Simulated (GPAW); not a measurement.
# blue phosphorene monolayer: dipole along the normal against field, fitted and tested on a withheld row

System: blue phosphorene monolayer, 2 P in the cell. Cell as run: a = 3.283, b = 3.283, c = 15.244 Å, angles 90.0, 90.0, 120.0°, 2 atoms. From the study “blue phosphorene monolayer in an electric field”.

Method: GPAW, PAW setups; layer in a repeated cell with vacuum, relaxation of atoms and in-plane cell; induced dipole against applied field (GPAW 26.7.0). Settings shared by all rows: cutoff 400 eV. The levels nearest the Fermi level on the mesh lie 1.94 eV apart, so the slab is gapped there: the smearing puts the Fermi level inside the gap, and from either face the ionisation energy is the work function plus 0.98 eV. Both are Kohn-Sham levels on the mesh, and semilocal gaps are too small, so the affinity tends to come out too large and the ionisation energy too small. The layer's cell and atoms come from the relaxation; spin-orbit coupling and temperature are left out.

Computed values, one withheld:

| field (V/Å) | dipole along the normal (e·Å) |
| --- | --- |
| -0.2 | -0.03868 |
| -0.1 | -0.01933 |
| -0.05 | -0.00967 |
| 0 | -0.00004 |
| 0.05 | ? |
| 0.1 | 0.01933 |
| 0.2 | 0.03868 |
| 0.3 | 0.05805 |

**Question.** What dipole along the normal should the row at field = 0.05 V/Å hold? Fit a suitable law to the other rows.

**Law.** In a weak field the induced dipole is proportional to the field, so the points should lie on a straight line whose intercept is the permanent dipole. In symbols, p = c0 + c1 F, with dipole along the normal in e·Å.

**Fit.** Least squares on 7 rows: the means are 0.0357143 for F and 0.00690571 for the value; the sums about the means are Sxx = 0.183571 and Sxy = 0.0355101. So c1 = Sxy/Sxx = 0.19344 and c0 = 0.00690571 − c1 × 0.0357143 = -2.8599e-6.

| field (V/Å) | computed | fit | computed − fit |
| --- | --- | --- | --- |
| -0.2 | -0.03868 | -0.038691 | 0.000011 |
| -0.1 | -0.01933 | -0.019347 | 0.000017 |
| -0.05 | -0.00967 | -0.009675 | 0.000005 |
| 0 | -0.00004 | -0.000003 | -0.000037 |
| 0.1 | 0.01933 | 0.019341 | -0.000011 |
| 0.2 | 0.03868 | 0.038685 | -0.000005 |
| 0.3 | 0.05805 | 0.058029 | 0.000021 |

The slope, 0.193 e Å²/V, is the response of the cell; times 14.40 eV Å it is a polarisability volume α of 2.79 Å³. Over the cell's area of 9.334 Å², 4πα/A = 3.75 Å, which in a slab model is d (1 − 1/ε).

**Prediction.** At field = 0.05 V/Å the law predicts 0.009669 e·Å. The computed value is 0.00967 e·Å, within one unit of its last digit of the prediction. The row lies between fitted rows, so this is an interpolation. The miss is of the size of the rounding of the printed values.

Measured cost of this study's runs, whether or not they are used above (GPAW, whole script, PBE, P, 2 atoms, k-mesh 12×12, cutoff 400 eV): 8 runs, 6.8 to 27 s each, on 1 thread of Arm Neoverse V1, shared host.

[Hosts, paths, dates, database ids (printed as entryN), source tags and the programs' standing remarks are cut or masked in the printed files.]
